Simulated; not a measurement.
# Photoemission of amorphous Ge

Aim: make a small model of amorphous Ge and see how disorder spreads its core levels and valence spectrum.

Calculated with an electronic-structure code; DFT, PBEsol, plane-wave PAW, default files, scalar-relativistic.

### 1. The starting structure

The cell holds 30 atoms: 30 Ge. Its edges and angles: a = 8.978 Å, b = 8.978 Å, c = 8.978 Å, α = 90.0°, β = 90.0°, γ = 90.0°. How the cell was made: glass; density 5.0 g/cm³; hottest run set to 2200 K; random start, relaxed, three short dynamics runs, relaxed.

### 2. Relaxation

Random starting positions are first pushed apart, with loose settings.

input.yaml

```yaml
crystal:
  lattice:
    - [8.9779155195, 0.0, 0.0]
    - [0.0, 8.9779155195, 0.0]
    - [0.0, 0.0, 8.9779155195]
  atoms:
    - { symbol: Ge, position: [0.2616121342, 0.2984911434, 0.8142257406] }
    - { symbol: Ge, position: [0.0919159421, 0.600100526, 0.7285605268] }
    - { symbol: Ge, position: [0.1879010734, 0.0551466273, 0.2749693679] }
    - { symbol: Ge, position: [0.6574330149, 0.5622656628, 0.1500622633] }
    - { symbol: Ge, position: [0.4326307908, 0.6692972986, 0.4227846733] }
    - { symbol: Ge, position: [0.6331843993, 0.9674359525, 0.6830648223] }
    - { symbol: Ge, position: [0.3916248331, 0.1872525697, 0.3459606656] }
    - { symbol: Ge, position: [0.3181466006, 0.9242168965, 0.4709098854] }
    - { symbol: Ge, position: [0.6937588422, 0.1072073085, 0.1045435584] }
    - { symbol: Ge, position: [0.2019074475, 0.8844496737, 0.6798114615] }
    - { symbol: Ge, position: [0.8492363236, 0.6444362692, 0.4065423977] }
    - { symbol: Ge, position: [0.5165781941, 0.5934435178, 0.8621179849] }
    - { symbol: Ge, position: [0.8293561258, 0.4980560549, 0.6925181318] }
    - { symbol: Ge, position: [0.3390253746, 0.5228285039, 0.216223391] }
    - { symbol: Ge, position: [0.4564306209, 0.8977341471, 0.8351832047] }
    - { symbol: Ge, position: [0.1717770151, 0.1812062262, 0.6038055173] }
    - { symbol: Ge, position: [0.0994111179, 0.4505845356, 0.4884985731] }
    - { symbol: Ge, position: [0.5065514916, 0.9647618089, 0.2266260634] }
    - { symbol: Ge, position: [0.0128310935, 0.2966263297, 0.009805349] }
    - { symbol: Ge, position: [0.6133276765, 0.2854326055, 0.9096330101] }
    - { symbol: Ge, position: [0.9618699582, 0.0594348654, 0.2090597192] }
    - { symbol: Ge, position: [0.5630231833, 0.7706602295, 0.0640242313] }
    - { symbol: Ge, position: [0.903327927, 0.8669729635, 0.7937554154] }
    - { symbol: Ge, position: [0.9439107664, 0.2446600957, 0.6407818595] }
    - { symbol: Ge, position: [0.4225408376, 0.2954200074, 0.6511033852] }
    - { symbol: Ge, position: [0.1957635035, 0.0657042256, 0.8293194985] }
    - { symbol: Ge, position: [0.7278311985, 0.9081867944, 0.2703854733] }
    - { symbol: Ge, position: [0.9889826274, 0.9634961174, 0.9878528399] }
    - { symbol: Ge, position: [0.8230704432, 0.4570588016, 0.2771699675] }
    - { symbol: Ge, position: [0.058781247, 0.2892285601, 0.3232460882] }
kpoints:
  mp_grid: { grid: [1, 1, 1] }
scf:
  occupations: { method: fermi_dirac, width: 0.1 }
  n_extra_bands: 21
hamiltonian:
  xc: pbesol
  pseudopotentials: { kind: paw }
output:
  forces: true
basis:
  ecutwfc: 320
relax:
  f_tol: 0.2
  max_steps: 25
```

Started as:

```console
> dft run input.yaml --threads 4 --pin off --max-ram 20480MiB --backend cpu --events-out ev --progress --plain --runs-dir out
```

Numbers of over 12 decimals in the logs are rounded to 6 here.

What it wrote:

```text
Warning: basis.ecutwfc = 320 eV is below the records' recommended 420 eV, and the density's cutoff is lower with it unless basis.ecutrho_ratio is high enough to keep the records' density cutoff: compare with a run at a higher cutoff
scf.n_extra_bands = 21 over 210 filled bands (N_el = 420.0): the run solves 231 bands
Engine: dft, aarch64-unknown-linux-gnu
Pseudopotentials: kind: paw
Pseudopotential: Ge, paw, valence charge 14, recommended cutoff 420 eV (normal), Ge.paw
Functional definition: PBEsol
  exchange = pbesol_x
  correlation = pbesol_c
Crystal: 30 atoms, lattice volume = 723.647 Å³
Basis set: ecut = 320 eV, 9435 PW (Γ), exchange–correlation on 108×108×108 points (8 copies of the dense FFT grid, shifted against one another)
Bands: 231, of which v1, the nominal top of the filled ones, is band 210 counted from 1 (209 counted from 0)
Symmetry: 1 space group operations
Space group: P1 (ITA 1), of the structure as read, at distance tolerance 9.0e-5 Å
k-points: 1
Non-local potential: Ge, projectors of the file, l = 0: 2, l = 1: 2, l = 2: 3, l = 3: 1
PAW form: soft (Blöchl's): semilocal exchange-correlation on the pseudo side does not see the compensation charge
PAW frozen core: Ge, regenerated for the run's functional, and the local potential with it (the file was generated under x = pbe(κ = 0.804, μ = 0.219515), c = pbe(β = 0.066725))
PAW one-centre angular grid: Ge, 590 points (default); XC on 64 Gauss nodes
Initial density: superposition of atomic densities (neutral atoms: chi_scale 0, normalization atom), corrected by the library's trained network
Initial wavefunctions: pseudopotential atomic-orbital guess
Functional: x = pbesol(κ = 0.804, μ = 0.123457), c = pbesol(β = 0.046)
SCF iter   1: F=—  HF=-127572.607453 eV  |F-HF|=—  |Δ(HF+E_count)|=         —  Δρ=7.21e-3  dr2=1.42e0  ethr=1.77e-3  ⟨swp⟩=6.0  Hψ=980  notcnv=0
preconditioner: auto → LDOS  [metal: Δε(μ)=0.075 eV  Ē_g=20.556 eV  σ=0.100 eV  W_gap=0.18  n_scr=178 (ndim 8)  ℏωp=28.3 eV  f_vac=0.109  D(μ)=19.55/eV (n_scr^D=122)  β→1.0]
SCF iter   2: F=—  HF=-127572.425771 eV  |F-HF|=—  |Δ(HF+E_count)|=   1.82e-1  Δρ=5.40e-3  dr2=3.10e-1  ethr=3.38e-4  ⟨swp⟩=2.0  Hψ=511  notcnv=0
SCF iter   3: F=—  HF=-127572.310532 eV  |F-HF|=—  |Δ(HF+E_count)|=   1.15e-1  Δρ=1.76e-3  dr2=7.40e-2  ethr=7.39e-5  ⟨swp⟩=2.0  Hψ=462  notcnv=0
SCF iter   4: F=—  HF=-127572.295485 eV  |F-HF|=—  |Δ(HF+E_count)|=   1.50e-2  Δρ=5.83e-4  dr2=1.12e-2  ethr=1.76e-5  ⟨swp⟩=2.0  Hψ=442  notcnv=0
SCF iter   5: F=—  HF=-127572.293982 eV  |F-HF|=—  |Δ(HF+E_count)|=   1.50e-3  Δρ=1.83e-4  dr2=7.95e-4  ethr=2.67e-6  ⟨swp⟩=2.0  Hψ=268  notcnv=0
SCF iter   6: F=—  HF=-127572.293880 eV  |F-HF|=—  |Δ(HF+E_count)|=   1.02e-4  Δρ=6.03e-5  dr2=7.38e-5  ethr=1.89e-7  ⟨swp⟩=3.0  Hψ=502  notcnv=0
SCF iter   7: F=-127572.293866 eV  HF=-127572.293877 eV  |F-HF|=1.09e-5  |Δ(HF+E_count)|=   2.55e-6  Δρ=2.52e-5  dr2=1.29e-5  ethr=1.76e-8  ⟨swp⟩=3.0  Hψ=659  notcnv=0
SCF 1 converged in 7 iterations: F = -127572.293866 eV  dr2 = 1.29e-5
  greatest PAW one-centre occupation: 0.998 electrons in one spin orbital (limit 2), on the Ge atom at site 15 (counted from 0), in its partial waves of l = 2
relax step   1: F+E_penalty+E_count = -127572.29386631 eV  Δ(F+E_penalty+E_count) = +0.000e0 eV  max|allowed force component| = 7.483e0 eV/Å  Δτ_max = 0.0000 Å  (7 SCF iters, dr2 threshold 1.00e-4 eV, accepted)
Initial density: handed on by an earlier stage of this run
Initial wavefunctions: those handed on with the density
iter 1 solved again at ethr=2.98e-4 eV; its pass at ethr=3.10e-3 eV (dr2=1.25e0 eV) is discarded
SCF iter   1: F=—  HF=-127582.730510 eV  |F-HF|=—  |Δ(HF+E_count)|=         —  Δρ=9.21e-3  dr2=1.24e0  ethr=2.98e-4  ⟨swp⟩=1.0  Hψ=805  notcnv=0
preconditioner: auto → LDOS  [metal: Δε(μ)=0.200 eV  Ē_g=20.529 eV  σ=0.100 eV  W_gap=0.46  n_scr=178 (ndim 8)  ℏωp=28.3 eV  f_vac=0.100  D(μ)=18.13/eV (n_scr^D=122)  β→1.0]
SCF iter   2: F=—  HF=-127582.609910 eV  |F-HF|=—  |Δ(HF+E_count)|=   1.21e-1  Δρ=4.56e-3  dr2=3.28e-1  ethr=2.95e-4  ⟨swp⟩=3.0  Hψ=458  notcnv=0
SCF iter   3: F=—  HF=-127582.529469 eV  |F-HF|=—  |Δ(HF+E_count)|=   8.04e-2  Δρ=1.43e-3  dr2=5.39e-2  ethr=7.81e-5  ⟨swp⟩=2.0  Hψ=461  notcnv=0
SCF iter   4: F=—  HF=-127582.520305 eV  |F-HF|=—  |Δ(HF+E_count)|=   9.16e-3  Δρ=4.43e-4  dr2=5.56e-3  ethr=1.28e-5  ⟨swp⟩=2.0  Hψ=280  notcnv=0
SCF iter   5: F=—  HF=-127582.519537 eV  |F-HF|=—  |Δ(HF+E_count)|=   7.68e-4  Δρ=1.62e-4  dr2=5.53e-4  ethr=1.32e-6  ⟨swp⟩=2.0  Hψ=286  notcnv=0
SCF iter   6: F=-127582.519391 eV  HF=-127582.519445 eV  |F-HF|=5.39e-5  |Δ(HF+E_count)|=   9.14e-5  Δρ=5.44e-5  dr2=6.32e-5  ethr=2.38e-8  ⟨swp⟩=2.0  Hψ=738  notcnv=0
SCF 2 converged in 6 iterations: F = -127582.519391 eV  dr2 = 6.32e-5
  greatest PAW one-centre occupation: 0.998 electrons in one spin orbital (limit 2), on the Ge atom at site 17 (counted from 0), in its partial waves of l = 2
relax step   2: F+E_penalty+E_count = -127582.51939148 eV  Δ(F+E_penalty+E_count) = -1.023e1 eV  max|allowed force component| = 2.855e0 eV/Å  Δτ_max = 0.1941 Å  (6 SCF iters, dr2 threshold 1.00e-4 eV, accepted)
iter 1 solved again at ethr=1.91e-4 eV; its pass at ethr=3.10e-3 eV (dr2=8.02e-1 eV) is discarded
SCF iter   1: F=—  HF=-127587.522167 eV  |F-HF|=—  |Δ(HF+E_count)|=         —  Δρ=7.68e-3  dr2=7.92e-1  ethr=1.91e-4  ⟨swp⟩=1.0  Hψ=767  notcnv=0
preconditioner: auto → LDOS  [insulator: Δε(μ)=0.314 eV  Ē_g=20.481 eV  σ=0.100 eV  W_gap=0.66  n_scr=178 (ndim 8)  ℏωp=28.3 eV  f_vac=0.094  D(μ)=12.24/eV (n_scr^D=80)  ε∞_Penn≈2.9  β→1.0]
SCF iter   2: F=—  HF=-127587.435874 eV  |F-HF|=—  |Δ(HF+E_count)|=   8.63e-2  Δρ=3.14e-3  dr2=1.67e-1  ethr=1.88e-4  ⟨swp⟩=2.0  Hψ=311  notcnv=0
SCF iter   3: F=—  HF=-127587.399089 eV  |F-HF|=—  |Δ(HF+E_count)|=   3.68e-2  Δρ=1.01e-3  dr2=2.52e-2  ethr=3.98e-5  ⟨swp⟩=2.0  Hψ=450  notcnv=0
SCF iter   4: F=—  HF=-127587.394737 eV  |F-HF|=—  |Δ(HF+E_count)|=   4.35e-3  Δρ=2.62e-4  dr2=1.46e-3  ethr=5.99e-6  ⟨swp⟩=2.0  Hψ=280  notcnv=0
SCF iter   5: F=—  HF=-127587.394531 eV  |F-HF|=—  |Δ(HF+E_count)|=   2.06e-4  Δρ=8.63e-5  dr2=1.20e-4  ethr=3.47e-7  ⟨swp⟩=3.0  Hψ=503  notcnv=0
SCF iter   6: F=-127587.394505 eV  HF=-127587.394512 eV  |F-HF|=6.47e-6  |Δ(HF+E_count)|=   1.90e-5  Δρ=2.49e-5  dr2=9.40e-6  ethr=2.38e-8  ⟨swp⟩=2.0  Hψ=690  notcnv=0
SCF 3 converged in 6 iterations: F = -127587.394505 eV  dr2 = 9.40e-6
  greatest PAW one-centre occupation: 0.998 electrons in one spin orbital (limit 2), on the Ge atom at site 29 (counted from 0), in its partial waves of l = 2
[...]
relax step  15: F+E_penalty+E_count = -127598.77546461 eV  Δ(F+E_penalty+E_count) = -1.186e-5 eV  max|allowed force component| = 1.636e-1 eV/Å  Δτ_max = 0.0000 Å  (5 SCF iters, accepted)
relax step  16: F+E_penalty+E_count = -127599.00924964 eV  Δ(F+E_penalty+E_count) = -2.338e-1 eV  max|allowed force component| = 1.978e-1 eV/Å  Δτ_max = 0.1952 Å  (9 SCF iters, accepted)
relax step  17: F+E_penalty+E_count = -127599.31557065 eV  Δ(F+E_penalty+E_count) = -3.063e-1 eV  max|allowed force component| = 3.206e-1 eV/Å  Δτ_max = 0.1952 Å  (9 SCF iters, accepted)
relax step  18: F+E_penalty+E_count = -127599.69798400 eV  Δ(F+E_penalty+E_count) = -3.824e-1 eV  max|allowed force component| = 5.067e-1 eV/Å  Δτ_max = 0.1950 Å  (6 SCF iters, dr2 threshold 1.00e-4 eV, accepted)
relax step  19: F+E_penalty+E_count = -127600.06061530 eV  Δ(F+E_penalty+E_count) = -3.626e-1 eV  max|allowed force component| = 3.530e-1 eV/Å  Δτ_max = 0.1944 Å  (6 SCF iters, dr2 threshold 1.00e-4 eV, accepted)
relax step  20: F+E_penalty+E_count = -127600.26458670 eV  Δ(F+E_penalty+E_count) = -2.040e-1 eV  max|allowed force component| = 1.875e-1 eV/Å  Δτ_max = 0.1980 Å  (6 SCF iters, dr2 threshold 6.05e-5 eV, accepted)
relax step  21: F+E_penalty+E_count = -127600.26459846 eV  Δ(F+E_penalty+E_count) = -1.176e-5 eV  max|allowed force component| = 1.879e-1 eV/Å  Δτ_max = 0.0000 Å  (6 SCF iters, accepted)
relax step  22: F+E_penalty+E_count = -127600.30857306 eV  Δ(F+E_penalty+E_count) = -4.397e-2 eV  max|allowed force component| = 2.218e-1 eV/Å  Δτ_max = 0.1949 Å  (10 SCF iters, accepted)
relax step  23: F+E_penalty+E_count = -127600.34663247 eV  Δ(F+E_penalty+E_count) = -3.806e-2 eV  max|allowed force component| = 9.679e-2 eV/Å  Δτ_max = 0.1158 Å  (6 SCF iters, dr2 threshold 4.92e-5 eV, accepted)
iter 1 solved again at ethr=1.19e-9 eV; its pass at ethr=3.10e-3 eV (dr2=5.02e-6 eV) is discarded
SCF iter   1: F=—  HF=-127600.346725 eV  |F-HF|=—  |Δ(HF+E_count)|=         —  Δρ=1.67e-5  dr2=5.02e-6  ethr=1.19e-9  ⟨swp⟩=1.0  Hψ=568  notcnv=0
preconditioner: auto → LDOS  [insulator: Δε(μ)=0.615 eV  Ē_g=20.850 eV  σ=0.100 eV  W_gap=0.91  n_scr=178 (ndim 8)  ℏωp=28.3 eV  f_vac=0.132  D(μ)=2.03/eV (n_scr^D=6)  ε∞_Penn≈2.8  β→1.0]
SCF iter   2: F=—  HF=-127600.346640 eV  |F-HF|=—  |Δ(HF+E_count)|=   8.54e-5  Δρ=1.94e-5  dr2=2.71e-5  ethr=1.19e-9  ⟨swp⟩=2.0  Hψ=446  notcnv=0
SCF iter   3: F=—  HF=-127600.346636 eV  |F-HF|=—  |Δ(HF+E_count)|=   4.05e-6  Δρ=6.31e-6  dr2=2.87e-6  ethr=1.19e-9  ⟨swp⟩=2.0  Hψ=444  notcnv=0
SCF iter   4: F=—  HF=-127600.346636 eV  |F-HF|=—  |Δ(HF+E_count)|=   3.50e-7  Δρ=2.85e-6  dr2=5.22e-7  ethr=6.84e-10  ⟨swp⟩=2.0  Hψ=271  notcnv=0
SCF iter   5: F=-127600.346636 eV  HF=-127600.346636 eV  |F-HF|=1.13e-8  |Δ(HF+E_count)|=   7.32e-8  Δρ=7.84e-7  dr2=1.55e-8  ethr=2.38e-11  ⟨swp⟩=3.0  Hψ=736  notcnv=0
SCF 24 converged in 5 iterations: F = -127600.346636 eV  dr2 = 1.55e-8
relax step  24: F+E_penalty+E_count = -127600.34663556 eV  Δ(F+E_penalty+E_count) = -3.084e-6 eV  max|allowed force component| = 9.677e-2 eV/Å  Δτ_max = 0.0000 Å  (5 SCF iters, accepted)
SCF converged after 5 iterations
Free energy (F): -127600.346636 eV
Harris-Foulkes:  -127600.346636 eV  (|F-HF|=1.13e-8)
Internal energy: -127600.252682 eV  (E = F + TS)
E sigma→0 (E₀):  -127600.299659 eV
Entropy (-TS):   -0.093953 eV (-3.132 meV/atom)
Fermi energy:    7.353214 eV
--- Per-component energies (eV) ---
  E_band       = -4859.220762
  E_kinetic    = 3307.456077
  E_local      = -82828.798381  (includes V_loc(G=0)·N_el)
  E_nonlocal   = 12571.432693
  E_hartree    = 36675.681153
  E_xc         = -2245.392525
  E_vxc        = -1933.708091  (∫ρ·V_xc dr)
  E_paw        = -59327.952209  (= ΣΔE_a)
  E_vpaw       = -9326.953743  (= ΣTr[D̂ρ^β])
  E_aug_tail   = -0.015253  (compensation charges beyond the density's cutoff)
  E_ewald      = -35780.202323
  E_core_change = 27.538087  (= ΣΔE_core)
  E_smearing   = -0.093953  (= −TS)
  E_closure    = -0.000000  (closes the sum)
  Σ components = -127600.346636   (vs F -127600.346636, Δ=0.00e0)
--- Forces (eV/Å), atoms counted from 1 ---
  atom   1  Ge    -0.03635138     0.00009741     0.01966994
  atom   2  Ge     0.01932240     0.00441596    -0.08065404
  atom   3  Ge     0.03316596     0.02796240     0.03899063
  atom   4  Ge    -0.00301740    -0.00739952     0.03636936
  atom   5  Ge    -0.00216564     0.07027451     0.00980652
  atom   6  Ge    -0.00660659     0.06066849    -0.04169528
  atom   7  Ge    -0.00860198    -0.01438630    -0.06286538
  atom   8  Ge     0.05577160     0.01988439    -0.01754350
  atom   9  Ge     0.06106292     0.02234156     0.08351455
  atom  10  Ge    -0.04203871     0.01876820     0.00435480
  atom  11  Ge    -0.01352328    -0.03938905     0.05425052
  atom  12  Ge     0.06279244    -0.03188578    -0.01807089
  atom  13  Ge    -0.00304726     0.02924933    -0.03476126
  atom  14  Ge     0.02206161    -0.04137808    -0.03753482
  atom  15  Ge     0.08632681    -0.02243340     0.02410349
  atom  16  Ge     0.01725372     0.04747454    -0.02542068
  atom  17  Ge    -0.00120967     0.03697036     0.00977638
  atom  18  Ge     0.02142729     0.07850662     0.05258549
  atom  19  Ge     0.01689020    -0.09676745     0.04867670
  atom  20  Ge     0.02869640     0.04148728     0.04413909
  atom  21  Ge    -0.01902918     0.01320820    -0.08572142
  atom  22  Ge    -0.06802662    -0.08007058     0.00114065
  atom  23  Ge    -0.06179696    -0.03492828     0.05704039
  atom  24  Ge     0.04253410     0.03199761     0.03406923
  atom  25  Ge    -0.06254954    -0.01786320     0.00721266
  atom  26  Ge    -0.04826477     0.01443177     0.02073895
  atom  27  Ge    -0.03655390    -0.05449550    -0.00466146
  atom  28  Ge    -0.03683103     0.00524457    -0.06584728
  atom  29  Ge    -0.03055194    -0.03121697    -0.05585422
  atom  30  Ge     0.01286480    -0.05076113    -0.01581638
  max |Σ_I F_I| component: 7.96e-6 eV/Å
--- Relaxed structure (24 steps of the walk, 24 accepted, 0 SCFs on fresh bases) ---
  F+E_penalty+E_count = -127600.34663556 eV   max|allowed force component| = 9.677e-2 eV/Å
  atoms:
    - { symbol: Ge, position: [0.212013, 0.318442, 0.795371] }
    - { symbol: Ge, position: [0.028254, 0.548106, 0.755421] }
    - { symbol: Ge, position: [0.136463, 0.087082, 0.281216] }
    - { symbol: Ge, position: [0.592957, 0.471638, 0.045459] }
    - { symbol: Ge, position: [0.500647, 0.599910, 0.383440] }
    - { symbol: Ge, position: [0.634400, 0.977766, 0.711934] }
    - { symbol: Ge, position: [0.605474, 0.243496, 0.397390] }
    - { symbol: Ge, position: [0.436176, 0.828903, 0.545118] }
    - { symbol: Ge, position: [0.620279, 0.174591, 0.076889] }
    - { symbol: Ge, position: [0.183671, 0.827387, 0.717117] }
    - { symbol: Ge, position: [0.756585, 0.678980, 0.436083] }
    - { symbol: Ge, position: [0.560618, 0.523201, 0.722891] }
    - { symbol: Ge, position: [0.779587, 0.703205, 0.754261] }
    - { symbol: Ge, position: [0.404893, 0.378989, 0.232355] }
    - { symbol: Ge, position: [0.495604, 0.780641, 0.845724] }
    - { symbol: Ge, position: [0.165371, 0.105449, 0.590780] }
    - { symbol: Ge, position: [-0.010508, 0.414227, 0.498989] }
    - { symbol: Ge, position: [0.424166, 1.043652, 0.221359] }
    - { symbol: Ge, position: [-0.018010, 0.381657, -0.013184] }
    - { symbol: Ge, position: [0.639050, 0.247876, 0.796593] }
    - { symbol: Ge, position: [0.858401, 0.082498, 0.212191] }
    - { symbol: Ge, position: [0.551987, 0.764630, 0.152510] }
    - { symbol: Ge, position: [0.939676, 0.954432, 0.759388] }
    - { symbol: Ge, position: [0.920744, 0.252858, 0.723819] }
    - { symbol: Ge, position: [0.427885, 0.284830, 0.621379] }
    - { symbol: Ge, position: [0.344242, 0.055465, 0.831727] }
    - { symbol: Ge, position: [0.655082, 0.952687, 0.380758] }
    - { symbol: Ge, position: [1.088146, 1.069017, 0.994150] }
    - { symbol: Ge, position: [0.807834, 0.390955, 0.259616] }
    - { symbol: Ge, position: [0.112053, 0.369227, 0.241802] }
```

Wall time 65 s (4 threads of Arm Neoverse V1, shared host); peak memory 0.64 GiB; 4 min of CPU time.

Step by step (22 of 24):

| step | energy less that of the first step (eV) | largest force component (eV/Å) |
| --- | --- | --- |
| 1 | 0.0000 | 7.4830 |
| 2 | -10.2255 | 2.8552 |
| 3 | -15.1006 | 1.5862 |
| 4 | -18.0991 | 0.8208 |
| 5 | -19.7358 | 0.8136 |
| 6 | -21.0126 | 0.6225 |
| 8 | -22.9355 | 0.5028 |
| 9 | -23.7257 | 0.5636 |
| 10 | -24.4791 | 0.4972 |
| 11 | -25.2307 | 0.4004 |
| 12 | -25.8374 | 0.3543 |
| 13 | -26.2373 | 0.3847 |
| 14 | -26.4816 | 0.1636 |
| 15 | -26.4816 | 0.1636 |
| 16 | -26.7154 | 0.1978 |
| 17 | -27.0217 | 0.3206 |
| 19 | -27.7667 | 0.3530 |
| 20 | -27.9707 | 0.1875 |
| 21 | -27.9707 | 0.1879 |
| 22 | -28.0147 | 0.2218 |
| 23 | -28.0528 | 0.0968 |
| 24 | -28.0528 | 0.0968 |

The atoms that moved most (Å):

| atom | dx | dy | dz | length |
| --- | --- | --- | --- | --- |
| Ge7 | 1.920 | 0.505 | 0.462 | 2.038 |
| Ge13 | -0.447 | 1.842 | 0.554 | 1.975 |
| Ge8 | 1.060 | -0.856 | 0.666 | 1.516 |
| Ge12 | 0.395 | -0.631 | -1.250 | 1.455 |
| Ge14 | 0.591 | -1.291 | 0.145 | 1.428 |
| Ge4 | -0.579 | -0.814 | -0.939 | 1.371 |
| Ge26 | 1.333 | -0.092 | 0.022 | 1.336 |
| Ge28 | 0.890 | 0.947 | 0.057 | 1.301 |

This step gave:

| Quantity | Value |
| --- | --- |
| free energy | -127600.3466 eV |
| energy at zero smearing | -127600.2997 eV |
| smearing term TS | 0.09395 eV |
| Fermi energy | 7.353 eV |
| gap by band count | 0.6151 eV |
| symmetry operations | 1 |

The relaxation ends 935 meV an atom lower, with a largest force component of 0.097 eV/Å.

(Continued in part 2 of 6.)

[Logs are printed without paths, hosts, clocks, repeated set-up lines and the standing remarks that a program may print on its own settings, such as how far it seeks lower states.]

[Hosts, paths, dates, database ids (printed as entryN), source tags and the programs' standing remarks are cut or masked in the printed files.]

[Maps of the electrostatic potential energy from the program leave out the sawtooth potential of an applied field or a dipole correction, so their vacuum need not be flat; work functions include it.]
